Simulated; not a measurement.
**Straining LiCN (Pnma): density functionals against G0W0**

Does the cheap functional get the change of gap under strain right for LiCN (Pnma)?

Program: an electronic-structure code. Level of theory: a semilocal functional, HSE06 and G0W0, plane waves, PAW. Results are calculated unless marked as measured.

This is a report of a sequence of runs, with most program output left out.

## Step 1: The structure

Symmetry: Pnma, No. 62, orthorhombic system. Conventional cell: a = 8.730 Å, b = 3.730 Å, c = 6.520 Å, α = 90.00°, β = 90.00°, γ = 90.00°. Li has 3 N at 2.06 to 2.19 Å and 1 C at 2.11 Å nearest. Nearest to C lie 1 N at 1.14 Å and 1 Li at 2.11 Å. Nearest to N lie 1 C at 1.14 Å and 3 Li at 2.06 to 2.19 Å. Farther neighbours and most contacts between anions are not listed.

As a file:

```cif
data_structure
_symmetry_space_group_name_H-M 'Pnma'
_symmetry_Int_Tables_number 62
_cell_length_a 8.7300
_cell_length_b 3.7300
_cell_length_c 6.5200
_cell_angle_alpha 90.000
_cell_angle_beta 90.000
_cell_angle_gamma 90.000
_cell_volume 212.31
loop_
_atom_site_label
_atom_site_type_symbol
_atom_site_symmetry_multiplicity
_atom_site_Wyckoff_symbol
_atom_site_fract_x
_atom_site_fract_y
_atom_site_fract_z
_atom_site_occupancy
Li1 Li 4 c 0.37400 0.25000 0.47100 1
C1 C 4 c 0.19000 0.25000 0.26100 1
N1 N 4 c 0.09400 0.25000 0.14200 1
```

The start is a cell from the Crystallography Open Database.

## Step 2: Unstrained: relaxing the ions

A relaxation at this level of theory: leftover forces would pass straight into the levels.

This step: DFT, PBE, plane waves, PAW; PAW set soft_1.

The input, input.yaml:

```yaml
crystal:
  lattice:
    - [8.73, 0.0, 0.0]
    - [0.0, 3.73, 0.0]
    - [0.0, 0.0, 6.52]
  atoms:
    - { symbol: Li, position: [0.374, 0.25, 0.471] }
    - { symbol: Li, position: [0.626, 0.75, 0.529] }
    - { symbol: Li, position: [0.126, 0.75, 0.971] }
    - { symbol: Li, position: [0.874, 0.25, 0.029] }
    - { symbol: C, position: [0.19, 0.25, 0.261] }
    - { symbol: C, position: [0.81, 0.75, 0.739] }
    - { symbol: C, position: [0.31, 0.75, 0.761] }
    - { symbol: C, position: [0.69, 0.25, 0.239] }
    - { symbol: "N", position: [0.094, 0.25, 0.142] }
    - { symbol: "N", position: [0.906, 0.75, 0.858] }
    - { symbol: "N", position: [0.406, 0.75, 0.642] }
    - { symbol: "N", position: [0.594, 0.25, 0.358] }
kpoints:
  mp_grid: { grid: [2, 6, 4] }
hamiltonian:
  xc: pbe
  pseudopotentials: { kind: paw, paw: { folder: soft_1 } }
scf:
  occupations: { method: fermi_dirac, width: 0.02 }
relax:
  f_tol: 0.02
  max_steps: 60
```

Started as:

```
$ dft run input.yaml --threads 2 --pin off --max-ram 92160MiB --backend cuda --events-out ev --progress --plain --runs-dir out --devices 1 --max-vram 13GiB
```

The job ended after 6.7 s (1 × NVIDIA H100 80GB HBM3 (shared by 6 runs) with 2 threads of AMD EPYC 7R13 (Zen 3), shared host; peak memory 0.96 GiB).

The steps of the relaxation:

| step | energy less that of the first step (eV) | largest force component (eV/Å) |
| --- | --- | --- |
| 1 | 0.0000 | 2.8591 |
| 2 | -0.2480 | 0.0890 |
| 3 | -0.2498 | 0.0326 |
| 4 | -0.2507 | 0.0192 |

Forces are held to the 8 operations that the run works with; a distortion that breaks them can't arise in this run.

The atoms that moved most (Å):

| atom | dx | dy | dz | length |
| --- | --- | --- | --- | --- |
| Li1 | 0.020 | 0.000 | 0.035 | 0.040 |
| Li2 | -0.020 | 0.000 | -0.035 | 0.040 |
| Li3 | -0.020 | 0.000 | 0.035 | 0.040 |
| Li4 | 0.020 | 0.000 | -0.035 | 0.040 |
| C7 | -0.035 | 0.000 | 0.013 | 0.037 |
| C5 | 0.035 | 0.000 | 0.013 | 0.037 |
| C6 | -0.035 | 0.000 | -0.013 | 0.037 |
| C8 | 0.035 | 0.000 | -0.013 | 0.037 |

Final coordinates:

```cif
data_structure
_symmetry_space_group_name_H-M 'P 1'
_symmetry_Int_Tables_number 1
_cell_length_a 8.7300
_cell_length_b 3.7300
_cell_length_c 6.5200
_cell_angle_alpha 90.000
_cell_angle_beta 90.000
_cell_angle_gamma 90.000
_cell_volume 212.31
loop_
_atom_site_label
_atom_site_type_symbol
_atom_site_fract_x
_atom_site_fract_y
_atom_site_fract_z
_atom_site_occupancy
Li1 Li 0.37632 0.25000 0.47636 1
Li2 Li 0.62368 0.75000 0.52364 1
Li3 Li 0.12368 0.75000 0.97636 1
Li4 Li 0.87632 0.25000 0.02364 1
C5 C 0.19404 0.25000 0.26295 1
C6 C 0.80596 0.75000 0.73705 1
C7 C 0.30596 0.75000 0.76295 1
C8 C 0.69404 0.25000 0.23705 1
N9 N 0.09410 0.25000 0.14216 1
N10 N 0.90590 0.75000 0.85784 1
N11 N 0.40590 0.75000 0.64216 1
N12 N 0.59410 0.25000 0.35784 1
```

## Step 3: Unstrained: relaxing the ions

The input, input.yaml:

```yaml
crystal:
  lattice:
    - [8.73, 0.0, 0.0]
    - [0.0, 3.73, 0.0]
    - [0.0, 0.0, 6.52]
  atoms:
    - { symbol: Li, position: [0.3763242357, 0.25, 0.4763601964] }
    - { symbol: Li, position: [0.6236757643, 0.75, 0.5236398036] }
    - { symbol: Li, position: [0.1236757643, 0.75, 0.9763601964] }
    - { symbol: Li, position: [0.8763242357, 0.25, 0.0236398036] }
    - { symbol: C, position: [0.194035166, 0.25, 0.2629493203] }
    - { symbol: C, position: [0.805964834, 0.75, 0.7370506797] }
    - { symbol: C, position: [0.305964834, 0.75, 0.7629493203] }
    - { symbol: C, position: [0.694035166, 0.25, 0.2370506797] }
    - { symbol: "N", position: [0.094097093, 0.25, 0.1421632162] }
    - { symbol: "N", position: [0.905902907, 0.75, 0.8578367838] }
    - { symbol: "N", position: [0.405902907, 0.75, 0.6421632162] }
    - { symbol: "N", position: [0.594097093, 0.25, 0.3578367838] }
kpoints:
  mp_grid: { grid: [2, 6, 4] }
hamiltonian:
  xc: pbe
  pseudopotentials: { kind: paw, paw: { folder: soft_1 } }
scf:
  occupations: { method: fermi_dirac, width: 0.02 }
relax:
  f_tol: 0.01
output:
  write_density: true
  write_potential: true
  elf: true
  volumetric_format: npy
```

Wall time 5.5 s (1 × NVIDIA H100 80GB HBM3 (shared by 6 runs) with 2 threads); peak memory 1 GiB; 4.3 s of CPU time.

Hardly anything moved in the relaxation; the energy changed by under 0.2 meV an atom.

## Step 4: Unstrained: PBE

The input, input.yaml:

```yaml
crystal:
  lattice:
    - [8.73, 0.0, 0.0]
    - [0.0, 3.73, 0.0]
    - [0.0, 0.0, 6.52]
  atoms:
    - { symbol: Li, position: [0.3762844264, 0.25, 0.4764143409] }
    - { symbol: Li, position: [0.6237155736, 0.75, 0.5235856591] }
    - { symbol: Li, position: [0.1237155736, 0.75, 0.9764143409] }
    - { symbol: Li, position: [0.8762844264, 0.25, 0.0235856591] }
    - { symbol: C, position: [0.1940696369, 0.25, 0.2628939568] }
    - { symbol: C, position: [0.8059303631, 0.75, 0.7371060432] }
    - { symbol: C, position: [0.3059303631, 0.75, 0.7628939568] }
    - { symbol: C, position: [0.6940696369, 0.25, 0.2371060432] }
    - { symbol: "N", position: [0.0940850567, 0.25, 0.1422229308] }
    - { symbol: "N", position: [0.9059149433, 0.75, 0.8577770692] }
    - { symbol: "N", position: [0.4059149433, 0.75, 0.6422229308] }
    - { symbol: "N", position: [0.5940850567, 0.25, 0.3577770692] }
kpoints:
  mp_grid: { grid: [4, 6, 4] }
  band_path:
    path:
      - [0.0, 0.0, 0.0]
      - [0.5, 0.0, 0.0]
      - [0.5, 0.5, 0.0]
      - [0.0, 0.5, 0.0]
      - [0.0, 0.0, 0.5]
      - [0.5, 0.0, 0.5]
      - [0.5, 0.5, 0.5]
      - [0.0, 0.5, 0.5]
    npoints: 1
hamiltonian:
  xc: pbe
  pseudopotentials: { kind: paw, paw: { folder: soft_1 } }
scf:
  occupations: { method: fermi_dirac, width: 0.02 }
  n_extra_bands: 8
output:
  eigenvalues: true
  forces: true
  stress: true
  write_density: true
  write_potential: true
  elf: true
  volumetric_format: npy
```

Run time: 6.8 s. Hardware: 1 × NVIDIA H100 80GB HBM3 (shared by 6 runs) with 2 threads; peak memory 1 GiB.

This step gave:

```yaml
pressure: 0.2870 GPa
gap: 5.569 eV
valence_top_at: Γ
conduction_bottom_at: Γ
least_direct_gap: 5.569 eV
```

The gap is direct, at Γ.

## Step 5: Unstrained: G0W0

Now the one-shot GW correction: screening in the RPA, then the self-energy of the levels asked for. This step takes PAW set soft_1 files.

This step: G0W0 on PBE, plane waves, PAW; PAW set soft_1.

input.yaml, the sections that differ from step 4:

```yaml
kpoints:
  mp_grid: { grid: [2, 4, 2] }
scf:
  occupations: { method: fixed }
gw:
  n_empty_bands: 798
  ecut_chi: 140
  qp_bands: [v4, c4]
  qp_kpoints: band_edges
  screening: { model: contour_deformation }
# crystal, hamiltonian: as in step 4
# output: removed
```

Wall time 43 s (1 × NVIDIA H100 80GB HBM3 (shared by 6 runs) with 2 threads); peak memory 2.8 GiB; 70 s of CPU time.

This step gave:

```
bands summed                                 : 822
RPA ε∞ on this mesh (eigenvalues)            : 1.791, 1.902, 1.948
plane waves in the screening matrix          : 811
q-points in the mesh                         : 16
G0W0 gap on the mesh                         : 9.468 eV
k of the valence top                         : 0, 0, 0
k of the conduction bottom                   : 0, 0, 0
starting gap on the mesh                     : 5.569 eV
Z at the valence top                         : 0.7947
Z at the conduction bottom                   : 0.8435
least direct G0W0 gap on the computed points : 9.468 eV
```

The gap on the mesh goes from 5.57 eV to 9.47 eV, a correction of +3.90 eV. Between the two edge states, bare exchange in place of the xc potential would open the gap by 9.65 eV, and correlation takes back 5.75 eV.

## Step 6: Unstrained: HSE06

The screened hybrid is the usual rung above semilocal functionals: a quarter of exact exchange, cut off beyond a few ångström.

This step: DFT, HSE06, plane waves, PAW; PAW set soft_1.

Edit input.yaml of step 5 so:

```diff
@@ -20,4 +20,15 @@
   mp_grid: { grid: [2, 4, 2] }
+  band_path:
+    path:
+      - [0.0, 0.0, 0.0]
+      - [0.5, 0.0, 0.0]
+      - [0.5, 0.5, 0.0]
+      - [0.0, 0.5, 0.0]
+      - [0.0, 0.0, 0.5]
+      - [0.5, 0.0, 0.5]
+      - [0.5, 0.5, 0.5]
+      - [0.0, 0.5, 0.5]
+    npoints: 1
 hamiltonian:
-  xc: pbe
+  xc: hse06
   pseudopotentials: { kind: paw, paw: { folder: soft_1 } }
@@ -25,7 +36,4 @@
   occupations: { method: fixed }
-gw:
-  n_empty_bands: 798
-  ecut_chi: 140
-  qp_bands: [v4, c4]
-  qp_kpoints: band_edges
-  screening: { model: contour_deformation }
+  n_extra_bands: 8
+output:
+  eigenvalues: true
```

Elapsed: 34 s, on 1 × NVIDIA H100 80GB HBM3 (shared by 6 runs) with 2 threads; peak memory 1.3 GiB.

This step gave:

```
gap                  : 7.230 eV
valence top at       : Γ
conduction bottom at : Γ
least direct gap     : 7.230 eV
```

The gap stands +1.66 eV against PBE.

## Step 7: Hydrostatic -3.0 %: relaxing the ions

This step: DFT, PBE, plane waves, PAW; PAW set soft_1.

The cell differs from the one that the last finished run ended in (a 8.730 → 8.468 Å, b 3.730 → 3.618 Å, c 6.520 → 6.324 Å).

Edit input.yaml of step 6 so:

```diff
@@ -2,5 +2,5 @@
   lattice:
-    - [8.73, 0.0, 0.0]
-    - [0.0, 3.73, 0.0]
-    - [0.0, 0.0, 6.52]
+    - [8.4681, 0.0, 0.0]
+    - [0.0, 3.6181, 0.0]
+    - [0.0, 0.0, 6.3244]
   atoms:
@@ -19,21 +19,9 @@
 kpoints:
-  mp_grid: { grid: [2, 4, 2] }
-  band_path:
-    path:
-      - [0.0, 0.0, 0.0]
-      - [0.5, 0.0, 0.0]
-      - [0.5, 0.5, 0.0]
-      - [0.0, 0.5, 0.0]
-      - [0.0, 0.0, 0.5]
-      - [0.5, 0.0, 0.5]
-      - [0.5, 0.5, 0.5]
-      - [0.0, 0.5, 0.5]
-    npoints: 1
+  mp_grid: { grid: [2, 6, 4] }
 hamiltonian:
-  xc: hse06
+  xc: pbe
   pseudopotentials: { kind: paw, paw: { folder: soft_1 } }
 scf:
-  occupations: { method: fixed }
-  n_extra_bands: 8
-output:
-  eigenvalues: true
+  occupations: { method: fermi_dirac, width: 0.02 }
+relax:
+  f_tol: 0.01
```

Elapsed: 13 s, on 1 × NVIDIA H100 80GB HBM3 (shared by 6 runs) with 2 threads; peak memory 0.96 GiB; 12 s of CPU time.

Step by step:

| step | energy less that of the first step (eV) | largest force component (eV/Å) |
| --- | --- | --- |
| 1 | 0.0000 | 2.8771 |
| 2 | -0.2717 | 0.0960 |
| 3 | -0.2957 | 0.1526 |
| 4 | -0.3290 | 0.2540 |
| 5 | -0.3330 | 0.0706 |
| 6 | -0.3335 | 0.0160 |
| 7 | -0.3336 | 0.0033 |

Forces are held to the 8 operations that the run works with; a distortion that breaks them can't arise in this run.

The atoms that moved most (Å):

| atom | dx | dy | dz | length |
| --- | --- | --- | --- | --- |
| C6 | 0.151 | 0.000 | -0.214 | 0.262 |
| C7 | 0.151 | 0.000 | 0.214 | 0.262 |
| C8 | -0.151 | 0.000 | -0.214 | 0.262 |
| C5 | -0.151 | 0.000 | 0.214 | 0.262 |
| N11 | 0.145 | 0.000 | 0.157 | 0.214 |
| N9 | -0.145 | 0.000 | 0.157 | 0.214 |
| N10 | 0.145 | 0.000 | -0.157 | 0.214 |
| N12 | -0.145 | 0.000 | -0.157 | 0.214 |

## Step 8: Hydrostatic -3.0 %: PBE

The input, input.yaml:

```yaml
crystal:
  lattice:
    - [8.4681, 0.0, 0.0]
    - [0.0, 3.6181, 0.0]
    - [0.0, 0.0, 6.3244]
  atoms:
    - { symbol: Li, position: [0.3712894774, 0.25, 0.5001615116] }
    - { symbol: Li, position: [0.6287105226, 0.75, 0.4998384884] }
    - { symbol: Li, position: [0.1287105226, 0.75, 1.0001615116] }
    - { symbol: Li, position: [0.8712894774, 0.25, -0.0001615116] }
    - { symbol: C, position: [0.1762544342, 0.25, 0.2967090472] }
    - { symbol: C, position: [0.8237455658, 0.75, 0.7032909528] }
    - { symbol: C, position: [0.3237455658, 0.75, 0.7967090472] }
    - { symbol: C, position: [0.6762544342, 0.25, 0.2032909528] }
    - { symbol: "N", position: [0.0769551561, 0.25, 0.1670899744] }
    - { symbol: "N", position: [0.9230448439, 0.75, 0.8329100256] }
    - { symbol: "N", position: [0.4230448439, 0.75, 0.6670899744] }
    - { symbol: "N", position: [0.5769551561, 0.25, 0.3329100256] }
kpoints:
  mp_grid: { grid: [4, 6, 4] }
  band_path:
    path:
      - [0.0, 0.0, 0.0]
      - [0.5, 0.0, 0.0]
      - [0.5, 0.5, 0.0]
      - [0.0, 0.5, 0.0]
      - [0.0, 0.0, 0.5]
      - [0.5, 0.0, 0.5]
      - [0.5, 0.5, 0.5]
      - [0.0, 0.5, 0.5]
    npoints: 1
hamiltonian:
  xc: pbe
  pseudopotentials: { kind: paw, paw: { folder: soft_1 } }
scf:
  occupations: { method: fermi_dirac, width: 0.02 }
  n_extra_bands: 8
output:
  eigenvalues: true
  forces: true
  stress: true
```

Wall time 12 s (1 × NVIDIA H100 80GB HBM3 (shared by 6 runs) with 2 threads); peak memory 0.94 GiB; 10 s of CPU time.

Numbers from this step:

| Property | Result |
| --- | --- |
| pressure | 1.171 GPa |
| gap | 5.440 eV |
| valence top at | T |
| conduction bottom at | Γ |
| least direct gap | 5.505 eV |

The gap is indirect, with the least direct gap 0.07 eV higher.

## Step 9: Hydrostatic -3.0 %: G0W0

This step: G0W0 on PBE, plane waves, PAW; PAW set soft_1.

input.yaml, the sections that differ from step 8:

```yaml
kpoints:
  mp_grid: { grid: [2, 4, 2] }
scf:
  occupations: { method: fixed }
gw:
  n_empty_bands: 798
  ecut_chi: 140
  qp_bands: [v4, c4]
  qp_kpoints: band_edges
  screening: { model: contour_deformation }
# crystal, hamiltonian: as in step 8
# output: removed
```

Run time: 27 s. Hardware: 1 × NVIDIA H100 80GB HBM3 (shared by 6 runs) with 2 threads; peak memory 2.6 GiB.

This step gave:

```
bands summed                                 : 822
RPA ε∞ on this mesh (eigenvalues)            : 1.865, 2.011, 2.040
plane waves in the screening matrix          : 743
G0W0 gap on the mesh                         : 9.198 eV
k of the valence top                         : 0, -0.5, -0.5
k of the conduction bottom                   : 0, 0, 0
starting gap on the mesh                     : 5.440 eV
least direct G0W0 gap on the computed points : 9.264 eV
```

The gap on the mesh goes from 5.44 eV to 9.20 eV, a correction of +3.76 eV. Between the two edge states, bare exchange in place of the xc potential would open the gap by 9.66 eV, and correlation takes back 5.91 eV.

## Step 10: Hydrostatic -3.0 %: HSE06

This step: DFT, HSE06, plane waves, PAW; PAW set soft_1.

Edit input.yaml of step 9 so:

```diff
@@ -20,4 +20,15 @@
   mp_grid: { grid: [2, 4, 2] }
+  band_path:
+    path:
+      - [0.0, 0.0, 0.0]
+      - [0.5, 0.0, 0.0]
+      - [0.5, 0.5, 0.0]
+      - [0.0, 0.5, 0.0]
+      - [0.0, 0.0, 0.5]
+      - [0.5, 0.0, 0.5]
+      - [0.5, 0.5, 0.5]
+      - [0.0, 0.5, 0.5]
+    npoints: 1
 hamiltonian:
-  xc: pbe
+  xc: hse06
   pseudopotentials: { kind: paw, paw: { folder: soft_1 } }
@@ -25,7 +36,8 @@
   occupations: { method: fixed }
-gw:
-  n_empty_bands: 798
-  ecut_chi: 140
-  qp_bands: [v4, c4]
-  qp_kpoints: band_edges
-  screening: { model: contour_deformation }
+  n_extra_bands: 8
+output:
+  eigenvalues: true
+  write_density: true
+  write_potential: true
+  elf: true
+  volumetric_format: npy
```

The job ended after 23 s (1 × NVIDIA H100 80GB HBM3 (shared by 6 runs) with 2 threads; peak memory 1.2 GiB; 25 s of CPU time).

Numbers from this step:

* gap: 7.091 eV
* valence top at: k = (0.000, 0.250, 0.000)
* conduction bottom at: Γ
* least direct gap: 7.136 eV

The gap stands +1.65 eV against PBE, and the valence top moves to (0.000, 0.250, 0.000).

## Step 11: Hydrostatic -1.5 %: relaxing the ions

This step: DFT, PBE, plane waves, PAW; PAW set soft_1.

The cell differs from the one that the last finished run ended in (a 8.468 → 8.599 Å, b 3.618 → 3.674 Å, c 6.324 → 6.422 Å).

The input, input.yaml:

```yaml
crystal:
  lattice:
    - [8.59905, 0.0, 0.0]
    - [0.0, 3.67405, 0.0]
    - [0.0, 0.0, 6.4222]
  atoms:
    - { symbol: Li, position: [0.3762844264, 0.25, 0.4764143409] }
    - { symbol: Li, position: [0.6237155736, 0.75, 0.5235856591] }
    - { symbol: Li, position: [0.1237155736, 0.75, 0.9764143409] }
    - { symbol: Li, position: [0.8762844264, 0.25, 0.0235856591] }
    - { symbol: C, position: [0.1940696369, 0.25, 0.2628939568] }
    - { symbol: C, position: [0.8059303631, 0.75, 0.7371060432] }
    - { symbol: C, position: [0.3059303631, 0.75, 0.7628939568] }
    - { symbol: C, position: [0.6940696369, 0.25, 0.2371060432] }
    - { symbol: "N", position: [0.0940850567, 0.25, 0.1422229308] }
    - { symbol: "N", position: [0.9059149433, 0.75, 0.8577770692] }
    - { symbol: "N", position: [0.4059149433, 0.75, 0.6422229308] }
    - { symbol: "N", position: [0.5940850567, 0.25, 0.3577770692] }
kpoints:
  mp_grid: { grid: [2, 6, 4] }
hamiltonian:
  xc: pbe
  pseudopotentials: { kind: paw, paw: { folder: soft_1 } }
scf:
  occupations: { method: fermi_dirac, width: 0.02 }
relax:
  f_tol: 0.01
```

The job ended after 9.9 s (1 × NVIDIA H100 80GB HBM3 (shared by 6 runs) with 2 threads; peak memory 0.97 GiB; 6.9 s of CPU time).

The steps of the relaxation:

| step | energy less that of the first step (eV) | largest force component (eV/Å) |
| --- | --- | --- |
| 1 | 0.0000 | 1.3573 |
| 2 | -0.0654 | 0.0658 |
| 3 | -0.0709 | 0.0679 |
| 4 | -0.0786 | 0.1004 |
| 5 | -0.0791 | 0.0227 |
| 6 | -0.0792 | 0.0046 |

Forces are held to the 8 operations that the run works with; a distortion that breaks them can't arise in this run.

The atoms that moved most (Å):

| atom | dx | dy | dz | length |
| --- | --- | --- | --- | --- |
| C6 | 0.079 | 0.000 | -0.114 | 0.139 |
| C8 | -0.079 | 0.000 | -0.114 | 0.139 |
| C5 | -0.079 | 0.000 | 0.114 | 0.139 |
| C7 | 0.079 | 0.000 | 0.114 | 0.139 |
| N12 | -0.075 | 0.000 | -0.085 | 0.113 |
| N9 | -0.075 | 0.000 | 0.085 | 0.113 |
| N10 | 0.075 | 0.000 | -0.085 | 0.113 |
| N11 | 0.075 | 0.000 | 0.085 | 0.113 |

The relaxed structure:

```cif
data_structure
_symmetry_space_group_name_H-M 'P 1'
_symmetry_Int_Tables_number 1
_cell_length_a 8.5991
_cell_length_b 3.6740
_cell_length_c 6.4222
_cell_angle_alpha 90.000
_cell_angle_beta 90.000
_cell_angle_gamma 90.000
_cell_volume 202.90
loop_
_atom_site_label
_atom_site_type_symbol
_atom_site_fract_x
_atom_site_fract_y
_atom_site_fract_z
_atom_site_occupancy
Li1 Li 0.37347 0.25000 0.48898 1
Li2 Li 0.62653 0.75000 0.51102 1
Li3 Li 0.12653 0.75000 0.98898 1
Li4 Li 0.87347 0.25000 0.01102 1
C5 C 0.18489 0.25000 0.28063 1
C6 C 0.81511 0.75000 0.71937 1
C7 C 0.31511 0.75000 0.78063 1
C8 C 0.68489 0.25000 0.21937 1
N9 N 0.08531 0.25000 0.15543 1
N10 N 0.91469 0.75000 0.84457 1
N11 N 0.41469 0.75000 0.65543 1
N12 N 0.58531 0.25000 0.34457 1
```

(Part 1 of 3 ends here.)

[Paths, hosts, dates, memory and timing lines, banners, echoed tables and standing remarks are left out of the program output.]

[Logs are printed without paths, hosts, clocks, repeated set-up lines and the standing remarks that a program may print on its own settings, such as how far it seeks lower states.]

[Runs of the session that timed out or met a known fault of the program may be left out.]

[Cells called generated may have been cut or substituted from an entry of the Crystallography Open Database or the Materials Project.]

[Hosts, paths, dates, database ids (printed as entryN), source tags and the programs' standing remarks are cut or masked in the printed files.]
